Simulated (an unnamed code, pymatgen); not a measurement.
**Powder indexing, worked**

A single-phase powder gives the lines below with Cr Kα (mean) X-rays, λ = 2.291 Å. It contains Se, Ga, Zn and Ni. Its calculated density is 5.51 g/cm³.

Calculated pattern (pymatgen): kinematic powder X-ray diffraction, neutral independent atoms without anomalous dispersion, Lorentz-polarisation factor of an unpolarised beam without monochromator, no thermal factor. In this Laue class inequivalent planes fall at the same angle; a line is named by one strong member, which may differ between radiations. Listed are lines of intensity 2 or more between 10° and 80°.

```
2θ (°)   d (Å)      I
40.757  3.2896   28.1
42.017  3.1952  100.0
60.969  2.2580    2.1
70.199  1.9922   39.5
71.960  1.9498   43.0
73.550  1.9134    2.7
```

Q: What are the crystal system, the lattice parameters and the possible space groups?

A cell with hexagonal axes accounts for every line: 1/d² = 4(h² + hk + k²)/(3a²) + l²/c². Least squares over the listed lines gives 4/(3a²) = 0.087682 and 1/c² = 0.000642 Å⁻².

| 2θ (°) | 1/d² obs | hkl | 1/d² calc |
| --- | --- | --- | --- |
| 40.757 | 0.09241 | 0 0 12 | 0.09241 |
| 42.017 | 0.09795 | 104 | 0.09795 |
| 60.969 | 0.19613 | 1 0 13 | 0.19613 |
| 70.199 | 0.25197 | 1 0 16 | 0.25197 |
| 71.960 | 0.26304 | 110 | 0.26304 |
| 73.550 | 0.27314 | 0 1 17 | 0.27314 |

Cell: a = 3.8996 Å, c = 39.4750 Å; volume 519.9 Å³.

All indices obey -h+k+l=3n, so the lattice is rhombohedrally centred (R). The space group sets no further condition on zones or rows. Absences alone leave R3, R-3, R32, R3m and R-3m; intensities must choose among them.

The cell's mass is ρV/1.6605 = 1725 u, which 3 × Zn2GaNiSe4 (575.07 u each) matches.

Structure used (Zn2GaNiSe4, R3m (no. 160)):

```
site  atom    x    y       z
  3a    Se  2/3  1/3  0.0185
  3a    Se  1/3  2/3  0.1024
  3a    Se    0    0  0.1865
  3a    Se  2/3  1/3  0.2788
  3a    Ga    0    0  0.2499
  3a    Zn  2/3  1/3  0.0793
  3a    Zn  1/3  2/3  0.1629
  3a    Ni    0    0  0.0041
```

The structure is made up (other elements in a known structure type) and was relaxed with DFT (PBEsol) in that symmetry; it need not be stable.

Wall times of the underlying runs (Zn2GaNiSe4), all on 4 threads of Arm Neoverse V1, shared host:

| program | run | level | atoms | k-mesh | cutoff | wall time |
| --- | --- | --- | --- | --- | --- | --- |
| pymatgen | X-ray powder pattern | – | – | – | – | 1.6 s |
| unnamed code | cell relaxation | PBEsol, spin-polarised | 8 | 8×8×8 | 420 eV | 8.9 min |

[Logs are printed without paths, hosts, clocks, repeated set-up lines and the standing remarks that a program may print on its own settings, such as how far it seeks lower states.]

[A formula made up here can match a known compound.]
